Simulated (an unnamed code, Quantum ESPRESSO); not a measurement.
# honeycomb PN, layer by layer, part 2 of 7

Wanted: polarisability and band edges of honeycomb PN, layer by layer.

Quantum ESPRESSO 7.5; plane-wave DFT, PBE, GBRV ultrasoft pseudopotentials; geometry by the unnamed code with PAW datasets.

So far: The starting structure; Relaxation with the unnamed code, 1 layer.

## 3. Ground state, 1 layer: no field

The zero-field run is the reference. tefield and dipfield are on already, so that all runs share k-points and boundary.

Level of this step: plane-wave DFT, PBE, GBRV ultrasoft pseudopotentials (Quantum ESPRESSO 7.5).

File n1.f0.in:

```
&control
  prefix = 'n1.f0'
  outdir = './out'
  pseudo_dir = './pseudo'
  calculation = 'scf'
  tprnfor = .true.
  tefield = .true.
  dipfield = .true.
/
&system
  ibrav = 0
  nat = 2
  ntyp = 2
  ecutwfc = 40
  ecutrho = 200
  occupations = 'smearing'
  smearing = 'fd'
  degauss = 0.004
  edir = 3
  emaxpos = 0.97
  eopreg = 0.04
  eamp = 0.0
  nbnd = 9
/
&electrons
  conv_thr = 1e-09
  mixing_beta = 0.4
  electron_maxstep = 120
  mixing_mode = 'plain'
/
ATOMIC_SPECIES
  N   14.0070  n_pbe_v1.2.uspp.F.UPF
  P   30.9738  p_pbe_v1.5.uspp.F.UPF
CELL_PARAMETERS angstrom
  2.72801635451678 -0.00000000000000 -0.00000000000000
  -1.36400817725839 2.36253146495095 -0.00000000000000
  -0.00000000000000 -0.00000000000000 17.86000000000000
ATOMIC_POSITIONS crystal
  N   0.666666666667 0.333333333333 0.475724596647
  P   0.333333333333 0.666666666667 0.524275403353
K_POINTS automatic
  12 12 1 0 0 0
```

Started as:

```console
$ OMP_NUM_THREADS=1 mpirun -n 2 pw.x -nk 2 -in n1.f0.in > n1.f0.out
```

Output:

```text
Program PWSCF v.7.5 starts
[citation notice left out]

     Parallel version (MPI & OpenMP), running on       2 processor cores
     Number of MPI processes:                 2
     Threads/MPI process:                     1

     MPI processes distributed on     1 nodes
[...]
Current dimensions of program PWSCF are:
     Max number of different atomic species (ntypx) = 10
     Max number of k-points (npk) =  40000
     Max angular momentum in pseudopotentials (lmaxx) =  4
     Presently no symmetry can be used with electric field

     K-points division:     npool     =       2
     Subspace diagonalization in iterative solution of the eigenvalue problem:
     a serial algorithm will be used

     G-vector sticks info
     --------------------
     sticks:   dense  smooth     PW     G-vecs:    dense   smooth      PW
     Sum         367     295    109                37153    26601    5637

     Using Slab Decomposition

     bravais-lattice index     =            0
     lattice parameter (alat)  =       5.1552  a.u.
     unit-cell volume          =     776.7882 (a.u.)^3
     number of atoms/cell      =            2
     number of atomic types    =            2
     number of electrons       =        10.00
     number of Kohn-Sham states=            9
     kinetic-energy cutoff     =      40.0000  Ry
     charge density cutoff     =     200.0000  Ry
     scf convergence threshold =      1.0E-09
     mixing beta               =       0.4000
     number of iterations used =            8  plain     mixing
     Exchange-correlation=  SLA  PW   PBX  PBC
                           (   1   4   3   4   0   0   0)

     celldm(1)=   5.155204  celldm(2)=   0.000000  celldm(3)=   0.000000
     celldm(4)=   0.000000  celldm(5)=   0.000000  celldm(6)=   0.000000

     crystal axes: (cart. coord. in units of alat)
               a(1) = (   1.000000  -0.000000  -0.000000 )
               a(2) = (  -0.500000   0.866025  -0.000000 )
               a(3) = (  -0.000000  -0.000000   6.546882 )

     reciprocal axes: (cart. coord. in units 2 pi/alat)
               b(1) = (  1.000000  0.577350  0.000000 )
               b(2) = (  0.000000  1.154701  0.000000 )
               b(3) = (  0.000000  0.000000  0.152744 )

     PseudoPot. # 1 for N  read from file:
     ./pseudo/n_pbe_v1.2.uspp.F.UPF
     Pseudo is Ultrasoft + core correction, Zval =  5.0
     Generated by new atomic code, or converted to UPF format
     Using radial grid of  729 points,  4 beta functions with:
                l(1) =   0
                l(2) =   0
                l(3) =   1
                l(4) =   1
     Q(r) pseudized with  8 coefficients,  rinner =    0.900   0.900   0.900

     PseudoPot. # 2 for P  read from file:
     ./pseudo/p_pbe_v1.5.uspp.F.UPF
     Pseudo is Ultrasoft + core correction, Zval =  5.0
     Generated by new atomic code, or converted to UPF format
     Using radial grid of  903 points,  6 beta functions with:
                l(1) =   0
                l(2) =   0
                l(3) =   1
                l(4) =   1
                l(5) =   2
                l(6) =   2
     Q(r) pseudized with  8 coefficients,  rinner =    1.300   1.300   1.300
                                                       1.300   1.300

     atomic species   valence    mass     pseudopotential
     N                 5.00    14.00700     N ( 1.00)
     P                 5.00    30.97380     P ( 1.00)

     No symmetry found

   Cartesian axes

     site n.     atom                  positions (alat units)
         1        N      tau(   1) = (   0.5000000   0.2886751   3.1145126  )
         2        P      tau(   2) = (  -0.0000000   0.5773503   3.4323690  )

     number of k points=    74  Fermi-Dirac smearing, width (Ry)=  0.0040
                       cart. coord. in units 2pi/alat
        k(    1) = (   0.0000000   0.0000000   0.0000000), wk =   0.0138889
        k(    2) = (   0.0000000   0.0962250   0.0000000), wk =   0.0277778
        k(    3) = (   0.0000000   0.1924501   0.0000000), wk =   0.0277778
        k(    4) = (   0.0000000   0.2886751   0.0000000), wk =   0.0277778
        k(    5) = (   0.0000000   0.3849002   0.0000000), wk =   0.0277778
        k(    6) = (   0.0000000   0.4811252   0.0000000), wk =   0.0277778
        k(    7) = (   0.0000000  -0.5773503   0.0000000), wk =   0.0138889
        k(    8) = (   0.0833333   0.0481125   0.0000000), wk =   0.0277778
        k(    9) = (   0.0833333   0.1443376   0.0000000), wk =   0.0277778
        k(   10) = (   0.0833333   0.2405626   0.0000000), wk =   0.0277778
[...]
k(   74) = (  -0.5000000  -0.8660254   0.0000000), wk =   0.0138889

     Dense  grid:    37153 G-vectors     FFT dimensions: (  24,  24, 160)

     Smooth grid:    26601 G-vectors     FFT dimensions: (  24,  24, 135)

     Initial potential from superposition of free atoms

     starting charge       9.9998, renormalised to      10.0000

     negative rho (up, down):  6.424E-05 0.000E+00

     Adding external electric field

     Computed dipole along edir(3) :
        Dipole                0.0001 Ry au,          0.0003 Debye
        Dipole field          0.0000 Ry au,

        Potential amp.       -0.0001 Ry
        Total length         32.4005 bohr

     Starting wfcs are    8 randomized atomic wfcs +    1 random wfcs

     Self-consistent Calculation

     iteration #  1     ecut=    40.00 Ry     beta= 0.40
     Davidson diagonalization with overlap
     ethr =  1.00E-02,  avg # of iterations =  5.6

     negative rho (up, down):  8.826E-05 0.000E+00

     Adding external electric field

     Computed dipole along edir(3) :
        Dipole                0.3666 Ry au,          0.9318 Debye
        Dipole field          0.0059 Ry au,

        Potential amp.       -0.3843 Ry
        Total length         32.4005 bohr

     total energy              =     -35.47341354 Ry
     estimated scf accuracy    <       0.44577245 Ry

     iteration #  2     ecut=    40.00 Ry     beta= 0.40
[...]
negative rho (up, down):  1.298E-04 0.000E+00

[...]
Dipole               -0.0140 Ry au,         -0.0356 Debye
[...]
total energy              =     -35.52916616 Ry
     estimated scf accuracy    <       0.49273507 Ry

     iteration #  3     ecut=    40.00 Ry     beta= 0.40
[...]
negative rho (up, down):  1.584E-04 0.000E+00

[...]
Dipole                0.0348 Ry au,          0.0884 Debye
[...]
total energy              =     -35.61369215 Ry
     estimated scf accuracy    <       0.01714972 Ry

     iteration #  4     ecut=    40.00 Ry     beta= 0.40
[...]
negative rho (up, down):  1.868E-04 0.000E+00

[...]
Dipole                0.0600 Ry au,          0.1526 Debye
[...]
total energy              =     -35.61472594 Ry
     estimated scf accuracy    <       0.00250770 Ry

     iteration #  5     ecut=    40.00 Ry     beta= 0.40
[...]
negative rho (up, down):  1.994E-04 0.000E+00

[...]
Dipole                0.0506 Ry au,          0.1286 Debye
[...]
total energy              =     -35.61496646 Ry
     estimated scf accuracy    <       0.00034568 Ry

     iteration #  6     ecut=    40.00 Ry     beta= 0.40
[...]
negative rho (up, down):  2.073E-04 0.000E+00

[...]
Dipole                0.0500 Ry au,          0.1271 Debye
[...]
total energy              =     -35.61504995 Ry
     estimated scf accuracy    <       0.00001102 Ry

     iteration #  7     ecut=    40.00 Ry     beta= 0.40
[...]
negative rho (up, down):  2.114E-04 0.000E+00

[...]
Dipole                0.0510 Ry au,          0.1296 Debye
[...]
total energy              =     -35.61509373 Ry
     estimated scf accuracy    <       0.00000653 Ry

     iteration #  8     ecut=    40.00 Ry     beta= 0.40
[...]
negative rho (up, down):  2.140E-04 0.000E+00

[...]
Dipole                0.0511 Ry au,          0.1298 Debye
[...]
total energy              =     -35.61509458 Ry
     estimated scf accuracy    <       0.00000015 Ry

     iteration #  9     ecut=    40.00 Ry     beta= 0.40
[...]
negative rho (up, down):  2.155E-04 0.000E+00

[...]
Dipole                0.0511 Ry au,          0.1300 Debye
[...]
total energy              =     -35.61509498 Ry
     estimated scf accuracy    <          6.3E-09 Ry

     iteration # 10     ecut=    40.00 Ry     beta= 0.40
[...]
negative rho (up, down):  2.165E-04 0.000E+00

[...]
Dipole                0.0511 Ry au,          0.1300 Debye
[...]
total energy              =     -35.61509498 Ry
     estimated scf accuracy    <          1.6E-09 Ry

     iteration # 11     ecut=    40.00 Ry     beta= 0.40
[...]
negative rho (up, down):  2.179E-04 0.000E+00

[...]
Dipole                0.0511 Ry au,          0.1299 Debye
[...]
End of self-consistent calculation

          k = 0.0000 0.0000 0.0000 (  3319 PWs)   bands (ev):

   -23.5702 -11.8407  -6.3659  -6.3659  -4.7499   0.6945   2.2741   2.7715
     2.7715

          k = 0.0000 0.0962 0.0000 (  3299 PWs)   bands (ev):

   -23.4281 -11.7163  -7.1553  -6.5528  -4.5907   1.1179   2.2450   2.5894
     3.0128

          k = 0.0000 0.1925 0.0000 (  3289 PWs)   bands (ev):

   -23.0085 -11.4042  -8.7778  -7.0119  -4.3217   0.8266   2.2903   3.2808
     3.5252

          k = 0.0000 0.2887 0.0000 (  3313 PWs)   bands (ev):

   -22.3351 -11.6054  -9.8753  -7.5498  -4.0822  -0.3795   2.7380   3.8996
     4.0196

          k = 0.0000 0.3849 0.0000 (  3337 PWs)   bands (ev):

   -21.4688 -13.1715  -9.3083  -8.0156  -4.1156  -1.4619   2.4651   3.9844
     4.9906

          k = 0.0000 0.4811 0.0000 (  3343 PWs)   bands (ev):

   -20.5802 -14.6697  -8.3469  -8.3227  -4.7092  -2.0415   2.1695   3.9316
     5.9225

[...]
the Fermi energy is    -3.0372 ev

!    total energy              =     -35.61509499 Ry
     estimated scf accuracy    <          1.4E-10 Ry
     smearing contrib. (-TS)   =      -0.00000000 Ry
     internal energy E=F+TS    =     -35.61509499 Ry

     The total energy is F=E-TS. E is the sum of the following terms:
     one-electron contribution =    -229.55917660 Ry
     hartree contribution      =     116.31013787 Ry
     xc contribution           =     -11.32845774 Ry
     ewald contribution        =      88.96235923 Ry
     electric field correction =       0.00004226 Ry

     convergence has been achieved in  11 iterations

     negative rho (up, down):  2.179E-04 0.000E+00

     Forces acting on atoms (cartesian axes, Ry/au):

     atom    1 type  1   force =     0.00000001   -0.00000001    0.00062252
     atom    2 type  2   force =    -0.00000001    0.00000001   -0.00062252

     Total force =     0.000880     Total SCF correction =     0.000043

[...]
=------------------------------------------------------------------------------=
   JOB DONE.
=------------------------------------------------------------------------------=
[key lines of the parts left out:]
Dipole field          0.0008 Ry au,
```

Numbers from this step:

```
free energy                          : -484.5681 eV
Fermi energy                         : -3.037 eV
dipole along the normal              : 0.02704 e·Å
valence top, on the run's zero       : -3.987 eV
conduction bottom, on the run's zero : -2.176 eV
gap by band count                    : 1.811 eV
```

The run needed 11 iterations to bring the estimated error under 1e-09 Ry; the largest force on any atom, held or free, is 0.02 eV/Å.

## 4. Potential by pp.x, 1 layer

The vacuum level is read from the electrostatic potential (plot_num = 11), averaged over planes.

File n1.f0.pot.in:

```
&inputpp
  prefix = 'n1.f0'
  outdir = './out'
  filplot = 'n1.f0.pot.dat'
  plot_num = 11
/
```

Started as:

```console
$ OMP_NUM_THREADS=1 mpirun -n 2 pp.x -in n1.f0.pot.in > n1.f0.pot.out
```

Output:

```text
[banner, memory and clock lines left out]
Program POST-PROC v.7.5 starts

          URL

     ./out/n1.f0.save/

     IMPORTANT: XC functional enforced from input :
     Exchange-correlation= PBE
                           (   1   4   3   4   0   0   0)
     Any further DFT definition will be discarded
     Please, verify this is what you really want

     negative rho (up, down):  2.179E-04 0.000E+00

     Adding external electric field

     Computed dipole along edir(3) :
        Dipole                0.0511 Ry au,          0.1299 Debye
        Dipole field          0.0008 Ry au,

        Potential amp.       -0.0536 Ry
        Total length         32.4005 bohr

     Calling punch_plot, plot_num =  11

     Adding external electric field

     Computed dipole along edir(3) :
        Dipole                0.0511 Ry au,          0.1299 Debye
        Dipole field          0.0008 Ry au,

        Potential amp.       -0.0536 Ry
        Total length         32.4005 bohr

     Writing data to file  n1.f0.pot.dat
     Message from routine chdens:
     namelist plot not found or invalid, exiting
```

Numbers from this step:

| Item | Value |
| --- | --- |
| slope of the potential above | 3.34e-5 eV/Å |
| upper vacuum line continued to the top atoms, over the valence top | 6.651 eV |
| slope of the potential below | 3.63e-6 eV/Å |
| lower vacuum line continued to the bottom atoms, over the valence top | 7.411 eV |
| vacuum level at the upper face over the valence top of the mesh | 6.651 eV |
| vacuum level at the lower face over the valence top of the mesh | 7.411 eV |

Electrostatic potential energy of an electron, with the sawtooth; zero at the highest filled level of the SCF mesh. Potential energy, planar mean against z:

| z (Å) | potential energy, planar mean (eV) |
| --- | --- |
| 0.0 | 7.22 |
| 0.5 | 7.41 |
| 1.0 | 7.41 |
| 1.5 | 7.41 |
| 2.0 | 7.41 |
| 2.5 | 7.41 |
| 3.0 | 7.41 |
| 3.5 | 7.41 |
| 4.0 | 7.41 |
| 4.5 | 7.41 |
| 5.0 | 7.41 |
| 5.5 | 7.41 |
| 6.0 | 7.40 |
| 6.5 | 7.37 |
| 7.0 | 7.19 |
| 7.5 | 6.24 |
| 8.0 | 0.587 |
| 8.5 | -14.5 |
| 9.0 | -18.2 |
| 9.5 | -19.8 |
| 10.0 | -4.47 |
| 10.5 | 3.92 |
| 11.0 | 6.02 |
| 11.5 | 6.51 |
| 12.0 | 6.62 |
| 12.5 | 6.64 |
| 13.0 | 6.65 |
| 13.5 | 6.65 |
| 14.0 | 6.65 |
| 14.5 | 6.65 |
| 15.0 | 6.65 |
| 15.5 | 6.65 |
| 16.0 | 6.65 |
| 16.5 | 6.65 |
| 17.0 | 6.65 |
| 17.5 | 6.84 |

## 5. Self-consistent run, 1 layer: field 0.1 V/Å

eamp is the field in Hartree atomic units (1 a.u. = 51.42 V/Å). With dipfield on, it is the field in the vacuum beside an isolated sheet. The run starts from the density of the one before.

n1.f1.in is the input of step 3 with these lines changed:

```diff
@@ -1,3 +1,3 @@
 &control
-  prefix = 'n1.f0'
+  prefix = 'n1.f1'
   outdir = './out'
@@ -21,3 +21,3 @@
   eopreg = 0.04
-  eamp = 0.0
+  eamp = 0.00194469
   nbnd = 9
@@ -29,2 +29,3 @@
   mixing_mode = 'plain'
+  startingpot = 'file'
 /
```

Started as:

```console
$ cp -r out/n1.f0.save out/n1.f1.save
$ OMP_NUM_THREADS=1 mpirun -n 2 pw.x -nk 2 -in n1.f1.in > n1.f1.out
```

Output:

```text
[banner, memory and clock lines left out]
Program PWSCF v.7.5 starts
[...]
number of electrons       =        10.00
     number of Kohn-Sham states=            9
     kinetic-energy cutoff     =      40.0000  Ry
     charge density cutoff     =     200.0000  Ry
[...]
number of k points=    74  Fermi-Dirac smearing, width (Ry)=  0.0040
[...]
Dense  grid:    37153 G-vectors     FFT dimensions: (  24,  24, 160)
[...]
The initial density is read from file :
[...]
negative rho (up, down):  2.179E-04 0.000E+00
[...]
Starting wfcs are    8 randomized atomic wfcs +    1 random wfcs
[...]
negative rho (up, down):  2.177E-04 0.000E+00
[...]
estimated scf accuracy    <       0.00069455 Ry
[...]
negative rho (up, down):  2.173E-04 0.000E+00
[...]
estimated scf accuracy    <       0.00098628 Ry
[...]
negative rho (up, down):  2.177E-04 0.000E+00
[...]
estimated scf accuracy    <       0.00000206 Ry
[...]
negative rho (up, down):  2.179E-04 0.000E+00
[...]
estimated scf accuracy    <       0.00000113 Ry
[...]
negative rho (up, down):  2.180E-04 0.000E+00
[...]
estimated scf accuracy    <       0.00000003 Ry
[...]
negative rho (up, down):  2.181E-04 0.000E+00
[...]
Computed dipole along edir(3) :
        Dipole                0.0710 Ry au,          0.1804 Debye
        Dipole field          0.0011 Ry au,
        E field amplitude [Ha a.u.]:  1.9447E-03
        Potential amp.        0.0516 Ry
        Total length         32.4005 bohr
[...]
the Fermi energy is    -2.9995 ev
!    total energy              =     -35.61533249 Ry
     estimated scf accuracy    <          9.3E-10 Ry
     smearing contrib. (-TS)   =      -0.00000000 Ry
     internal energy E=F+TS    =     -35.61533249 Ry
[...]
one-electron contribution =    -229.57384710 Ry
     hartree contribution      =     116.32542708 Ry
     xc contribution           =     -11.32907717 Ry
     ewald contribution        =      88.96235923 Ry
     electric field correction =      -0.00019453 Ry
     convergence has been achieved in   6 iterations
     negative rho (up, down):  2.181E-04 0.000E+00
[...]
Total force =     0.000525     Total SCF correction =     0.000053
[...]
```

Read from the output:

- free energy: -484.5713 eV
- Fermi energy: -2.999 eV
- dipole along the normal: 0.03756 e·Å
- valence top, on the run's zero: -3.949 eV
- conduction bottom, on the run's zero: -2.138 eV
- gap by band count: 1.810 eV

## 6. Potential by pp.x, 1 layer

File n1.f1.pot.in:

```
&inputpp
  prefix = 'n1.f1'
  outdir = './out'
  filplot = 'n1.f1.pot.dat'
  plot_num = 11
/
```

Started as:

```console
$ OMP_NUM_THREADS=1 mpirun -n 2 pp.x -in n1.f1.pot.in > n1.f1.pot.out
```

Numbers from this step:

- slope of the potential above: 0.1000 eV/Å
- upper vacuum line continued to the top atoms, over the valence top: 6.519 eV
- slope of the potential below: 0.1000 eV/Å
- lower vacuum line continued to the bottom atoms, over the valence top: 7.487 eV

The slope in the vacuum is 0.100 eV/Å for an applied 0.10 V/Å, as it should be.

[end of part 2 of 7]

[Logs are printed without paths, hosts, clocks, repeated set-up lines and the standing remarks that a program may print on its own settings, such as how far it seeks lower states.]

[Hosts, paths, dates, database ids (printed as entryN), source tags and the programs' standing remarks are cut or masked in the printed files.]

[Maps of the electrostatic potential energy from the unnamed code leave out the sawtooth potential of an applied field or a dipole correction, so their vacuum need not be flat; planar profiles and work functions include it.]
